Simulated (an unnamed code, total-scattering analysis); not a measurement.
**Worked example: from partials to totals in CaAl2O4**

A simulated model of CaAl2O4 at 2200 K, fixed volume (mean pressure 2.5 GPa), from ab initio molecular dynamics with the unnamed code (PBE, plane waves, PAW set soft_1, Langevin thermostat, no spin, fixed volume). The average runs over 3.3 ps of 119 atoms, so shells between rare elements are rough. Mean temperature 2154 K, largest m.s.d. 2.45 Å², energy drift -21 meV an atom (last third less first, no steady trend), Langevin friction 2 ps⁻¹; the first quarter of the run is discarded. Start: last frame of a classical run of this cell at the same density and temperature. So short a stretch relaxes bonds and nearest shells but still remembers its start. It is a slowly flowing liquid in this small cell, which says little of the real melt's fluidity. Atom fractions Ca 0.1429, Al 0.2857, O 0.5714; masses Ca 40.078, Al 26.982, O 15.999 u; density 2.7000 g/cm³; coherent lengths Ca 4.7, Al 3.449, O 5.8037 fm. Faber–Ziman partials at a few Q:

| Q (Å⁻¹) | S O–O | S Al–O | S Ca–O | S Ca–Al | S Al–Al | S Ca–Ca |
| --- | --- | --- | --- | --- | --- | --- |
| 2.30 | 1.257 | -0.200 | -0.496 | 3.294 | 2.103 | 2.159 |
| 2.70 | 2.500 | -1.090 | 1.736 | 0.627 | 2.237 | 0.159 |
| 4.70 | 1.288 | 1.589 | 0.639 | 1.054 | 1.312 | 0.818 |

The pair function g(AlO), r in Å, every 0.06 Å up to its first minimum: 1.53 0.17, 1.59 1.26, 1.65 3.96, 1.71 6.76, 1.77 7.61, 1.83 6.72, 1.89 4.95, 1.95 3.21, 2.01 1.99, 2.07 1.18, 2.13 0.72, 2.19 0.41, 2.25 0.31, 2.31 0.25, 2.37 0.18, 2.43 0.20, 2.49 0.16, 2.55 0.17, 2.61 0.14.

**Tasks.** (a) The number density. (b) The neutron weights. (c) The neutron S(Q) at the listed Q. (d) The number of O around Al.

(a) The mean mass is 0.1429×40.078 + 0.2857×26.982 + 0.5714×15.999 = 22.578 u, so ρ₀ = 2.7000/(22.578 × 1.66054) = 0.07202 Å⁻³.

(b) ⟨b⟩ = 0.1429×4.7 + 0.2857×3.449 + 0.5714×5.8037 = 4.973 fm. The weight of a pair is ci cj bi bj (2 − δij)/⟨b⟩²: O–O 0.445, Al–O 0.264, Ca–O 0.180, Ca–Al 0.054, Al–Al 0.039, Ca–Ca 0.018; they sum to 1.000.

(c) S = 1 + Σ w (Sij − 1). At 2.30 Å⁻¹: 1 + 0.114 − 0.317 − 0.269 + 0.123 + 0.043 + 0.021 = 0.715; Ca–Al pushes up most; Al–O pulls down most. At 2.70 Å⁻¹: 1 + 0.667 − 0.552 + 0.133 − 0.020 + 0.049 − 0.015 = 1.262; O–O pushes up most; Al–O pulls down most. At 4.70 Å⁻¹: 1 + 0.128 + 0.156 − 0.065 + 0.003 + 0.012 − 0.003 = 1.231; Al–O pushes up most; Ca–O pulls down most.

(d) n = 4πρ₀ c(O) Σ r² g Δr. The sum Σ r² g over the listed points is 136.8 Å², so n = 4π × 0.07202 × 0.5714 × 136.8 × 0.06 = 4.25; counting pairs in the frames up to 2.62 Å gives 4.24. By balance, each O has n c(Al)/c(O) = 2.12 Al.

Cost of the run (unnamed code, dynamics of 2917 steps, PBE, CaAl2O4, 119 atoms, k-mesh 1×1×1, cutoff 420 eV): 24 min of wall time on 1 × NVIDIA GB200 (shared by up to 3 runs) with 16 threads of Arm Neoverse V2, shared host.
